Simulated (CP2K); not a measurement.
## Core excitations of fluoride tetrahydrate

Aim: the absorption lines of gas-phase fluoride tetrahydrate (F K edge), atom by atom, and how they depend on functional, basis and the core-level correction.

Program: CP2K 2026.2. Level of theory: linear-response TDDFT with core-valence separation, all-electron GAPW. Results are calculated unless marked as measured.

Report form: the programs' logs are mostly left out.

**1. The structure**

Bond lengths: O2–H6 0.979 Å, O2–H7 0.997 Å, O3–H8 0.998 Å, O3–H9 0.972 Å, O4–H10 0.979 Å, O4–H11 0.997 Å, O5–H12 0.979 Å, O5–H13 0.997 Å. Angles: H6–O2–H7 96.9°, H8–O3–H9 94.7°, H10–O4–H11 96.9°, H12–O5–H13 96.9°.

**2. Relaxing the start structure**

The start structure is a rough guess, built from the bonding pattern.

run.inp

```
&GLOBAL
  PROJECT mol
  RUN_TYPE GEO_OPT
  PRINT_LEVEL LOW
  PREFERRED_DIAG_LIBRARY SCALAPACK
&END GLOBAL
&MOTION
  &GEO_OPT
    OPTIMIZER BFGS
    MAX_ITER 160
    MAX_FORCE 1.0E-3
    RMS_FORCE 6.0E-4
    MAX_DR 2.0E-2
    RMS_DR 1.0E-2
  &END GEO_OPT
&END MOTION
&FORCE_EVAL
  &DFT
    BASIS_SET_FILE_NAME BASIS_MOLOPT_UZH
    POTENTIAL_FILE_NAME POTENTIAL_UZH
    CHARGE -1
    &MGRID
      CUTOFF 320
      REL_CUTOFF 40
    &END MGRID
    &POISSON
      PERIODIC NONE
      PSOLVER WAVELET
    &END POISSON
    &SCF
      EPS_SCF 1.0E-6
      MAX_SCF 60
    &END SCF
    &XC
      &XC_FUNCTIONAL PBE
      &END XC_FUNCTIONAL
    &END XC
  &END DFT
  &SUBSYS
    &CELL
      ABC 12 12 12
      PERIODIC NONE
    &END CELL
    &TOPOLOGY
      &CENTER_COORDINATES
      &END CENTER_COORDINATES
    &END TOPOLOGY
    &COORD
      F     0.690800   -0.244200   -0.374900
      O    -1.739300    0.809300   -1.145100
      O     3.160900   -1.060100   -1.184200
      O    -1.506800   -1.148400    1.021100
      O    -0.428700    1.551700    1.389700
      H    -1.521100    1.465600   -0.452600
      H    -0.844000    0.372300   -1.183400
      H     2.199800   -0.796800   -1.238300
      H     3.223500   -0.936000   -0.222300
      H    -1.988700   -0.757100    0.263700
      H    -0.594500   -1.094900    0.622600
      H    -0.870300    0.742600    1.720100
      H     0.218500    1.096000    0.783500
    &END COORD
    &KIND F
      BASIS_SET TZV2P-MOLOPT-PBE-GTH-q7
      POTENTIAL GTH-PBE-q7
    &END KIND
    &KIND O
      BASIS_SET TZV2P-MOLOPT-PBE-GTH-q6
      POTENTIAL GTH-PBE-q6
    &END KIND
    &KIND H
      BASIS_SET TZV2P-MOLOPT-PBE-GTH-q1
      POTENTIAL GTH-PBE-q1
    &END KIND
  &END SUBSYS
&END FORCE_EVAL
```

Started as:

```bash
$ OMP_NUM_THREADS=2 cp2k.psmp -i run.inp -o run.out
```

Wall time 6.1 min (2 threads of Arm Neoverse V2, shared host); peak memory 0.99 GiB.

The optimisation converged. Bond lengths (Å): O–H 0.970 to 1.009.

**3. F K edge, PBEh(45%), aug-cc-pVDZ**

These atoms are excited: F1 (takes 4 H bonds).

run.inp

```
&GLOBAL
  PROJECT mol
  RUN_TYPE ENERGY
  PRINT_LEVEL LOW
  PREFERRED_DIAG_LIBRARY SCALAPACK
&END GLOBAL
&FORCE_EVAL
  &DFT
    BASIS_SET_FILE_NAME EMSL_BASIS_SETS
    POTENTIAL_FILE_NAME POTENTIAL
    AUTO_BASIS RI_XAS MEDIUM
    CHARGE -1
    &MGRID
      CUTOFF 300
      REL_CUTOFF 50
      NGRIDS 5
    &END MGRID
    &QS
      METHOD GAPW
    &END QS
    &POISSON
      PERIODIC NONE
      PSOLVER WAVELET
    &END POISSON
    &SCF
      SCF_GUESS ATOMIC
      EPS_SCF 1.0E-07
      MAX_SCF 60
    &END SCF
    &XC
      &XC_FUNCTIONAL
        &HYB_GGA_XC_PBEH
          _BETA 0.45
        &END HYB_GGA_XC_PBEH
      &END XC_FUNCTIONAL
      &HF
        FRACTION 0.45
        &MEMORY
          MAX_MEMORY 4800
        &END MEMORY
      &END HF
    &END XC
    &XAS_TDP
      &DONOR_STATES
        DEFINE_EXCITED BY_INDEX
        ATOM_LIST 1
        STATE_TYPES 1s
        N_SEARCH 5
        LOCALIZE
      &END DONOR_STATES
      TAMM_DANCOFF T
      N_EXCITED 24
      GRID F 150 200
      &KERNEL
        RI_REGION 3
        &XC_FUNCTIONAL
          &HYB_GGA_XC_PBEH
            _BETA 0.45
          &END HYB_GGA_XC_PBEH
        &END XC_FUNCTIONAL
        &EXACT_EXCHANGE
          FRACTION 0.45
        &END EXACT_EXCHANGE
      &END KERNEL
    &END XAS_TDP
    &LOCALIZE
    &END LOCALIZE
  &END DFT
  &SUBSYS
    &CELL
      ABC 14 14 14
      PERIODIC NONE
    &END CELL
    &TOPOLOGY
      &CENTER_COORDINATES
      &END CENTER_COORDINATES
    &END TOPOLOGY
    &COORD
      F     0.649154   -0.201890   -0.444985
      O    -1.750140    0.777322   -1.160978
      O     3.044932   -1.089481   -1.155695
      O    -1.480914   -1.182418    0.977591
      O    -0.325274    1.576051    1.332037
      H    -1.642368    1.438405   -0.447829
      H    -0.838783    0.364896   -1.130731
      H     2.117418   -0.754557   -0.941200
      H     3.474631   -1.068866   -0.286190
      H    -2.024071   -0.701142    0.318159
      H    -0.587551   -1.057170    0.556328
      H    -0.862406    0.846828    1.702020
      H     0.225372    1.052021    0.681473
    &END COORD
    &KIND F
      BASIS_SET aug-cc-pVDZ
      POTENTIAL ALL
    &END KIND
    &KIND O
      BASIS_SET aug-cc-pVDZ
      POTENTIAL ALL
    &END KIND
    &KIND H
      BASIS_SET aug-cc-pVDZ
      POTENTIAL ALL
    &END KIND
  &END SUBSYS
&END FORCE_EVAL
```

The job ended after 60 s (2 threads; peak memory 2.1 GiB; 1.7 min of CPU time).

187 basis functions. The leading line of an atom is its first one with 35 % of the strongest within 2.5 eV of its lowest line over the strength cut. The first lines with a strength over 0.0015, states within 0.01 eV together:

| atom | energy (eV) | states | strength, one atom |
| --- | --- | --- | --- |
| F1 (takes 4 H bonds) | 680.75 | 1 | 0.0024 |
|  | 680.80 | 1 | 0.0028 |
|  | 683.45 | 1 | 0.0048 |
|  | 683.55 | 1 | 0.0048 |
|  | 683.85 | 1 | 0.0060 |
|  | 684.39 | 1 | 0.0049 |
|  | 684.56 | 1 | 0.0033 |

On this uncorrected scale the thresholds (GW2X ionisation energy less its shift, from the run below) lie at F1 678.2 eV; lines above them are discretised continuum.

Broadened with Gaussians of full width 0.5 eV, alike atoms added (oscillator strength per eV; rows of zeros left out):

| E (eV) | sum |
| --- | --- |
| 680.00 | 0.001 |
| 680.25 | 0.003 |
| 680.50 | 0.006 |
| 680.75 | 0.010 |
| 681.00 | 0.006 |
| 681.25 | 0.003 |
| 681.50 | 0.003 |
| 681.75 | 0.003 |
| 682.00 | 0.002 |
| 683.00 | 0.002 |
| 683.25 | 0.010 |
| 683.50 | 0.021 |
| 683.75 | 0.019 |
| 684.00 | 0.012 |
| 684.25 | 0.012 |
| 684.50 | 0.019 |
| 684.75 | 0.019 |
| 685.00 | 0.012 |
| 685.25 | 0.015 |
| 685.50 | 0.025 |
| 685.75 | 0.024 |
| 686.00 | 0.014 |

**4. GW2X correction, F K edge**

Changed: GW2X switched on. The orbitals of the earlier run with this functional and basis are copied in, so most of the SCF is skipped.

run.inp: that of step 3 with these lines changed.

```diff
@@ -25,3 +25,3 @@
     &SCF
-      SCF_GUESS ATOMIC
+      SCF_GUESS RESTART
       EPS_SCF 1.0E-07
@@ -64,2 +64,4 @@
       &END KERNEL
+      &GW2X
+      &END GW2X
     &END XAS_TDP
```

The job ended after 20 s (2 threads; peak memory 2.1 GiB; 34 s of CPU time).

The closing ENERGY line (-403.687 Ha) differs from the SCF total energy (-405.339 Ha); it is printed after the GW2X step and isn't used here.

Against PBEh(45%) in aug-cc-pVDZ, the leading line moves by +5.21 eV, to 685.96 eV.

| atom | GW2X shift (eV) | core ionisation energy (eV) | leading line (eV) | term value (eV) |
| --- | --- | --- | --- | --- |
| F1 | 5.21 | 683.40 | 685.96 | -2.56 |

**5. Another basis, F K edge**

Changed: basis from aug-cc-pVDZ to 6-31G*.

run.inp: that of step 3 with these lines changed.

```diff
@@ -93,3 +93,3 @@
     &KIND F
-      BASIS_SET aug-cc-pVDZ
+      BASIS_SET 6-31G*
       POTENTIAL ALL
@@ -97,3 +97,3 @@
     &KIND O
-      BASIS_SET aug-cc-pVDZ
+      BASIS_SET 6-31G*
       POTENTIAL ALL
@@ -101,3 +101,3 @@
     &KIND H
-      BASIS_SET aug-cc-pVDZ
+      BASIS_SET 6-31G*
       POTENTIAL ALL
```

Run time: 33 s. Hardware: 2 threads; peak memory 1.5 GiB; 48 s of CPU time.

For F1 the rule picks another line of the list in the two runs, so no shift is given.

| atom | energy (eV) | states | strength, one atom |
| --- | --- | --- | --- |
| F1 (takes 4 H bonds) | 681.69 | 1 | 0.0016 |
|  | 682.59 | 1 | 0.0070 |
|  | 684.04 | 1 | 0.0100 |
|  | 684.07 | 1 | 0.0105 |

**6. The F K edge level by level**

| level | exact exchange (%) | F1 (eV) |
| --- | --- | --- |
| PBEh(45%) | 45 | 680.75 |
| PBEh(45%) + GW2X | 45 | 685.96 |

Leading lines.

**7. What came out**

| Quantity | Value |
| --- | --- |
| F 1s ionisation energy, PBEh(45%) + GW2X | F1 683.40 eV |
| F K edge, leading lines, PBEh(45%) + GW2X | F1 685.96 eV |

**Reading.** Lines are vertical, at one geometry, with no vibrational structure. GW2X ionisation energies and lines can be off by 1 to 2 eV either way, and a good line position may hide errors that cancel. These values hold no scalar relativity, about 0.7 eV for F 1s. Rydberg lines, and the discretised continuum above threshold, depend on the basis and the box. This is one low-energy arrangement of the cluster, relaxed without a dispersion correction; others exist. The ion (charge -1) is isolated, with no counter-ion or solvent. In an isolated anion many lines lie above the ionisation threshold and are held only by the finite basis.

[Logs are printed without paths, hosts, clocks, repeated set-up lines and the standing remarks that a program may print on its own settings, such as how far it seeks lower states.]

[Hosts, paths, dates, database ids (printed as entryN), source tags and the programs' standing remarks are cut or masked in the printed files.]
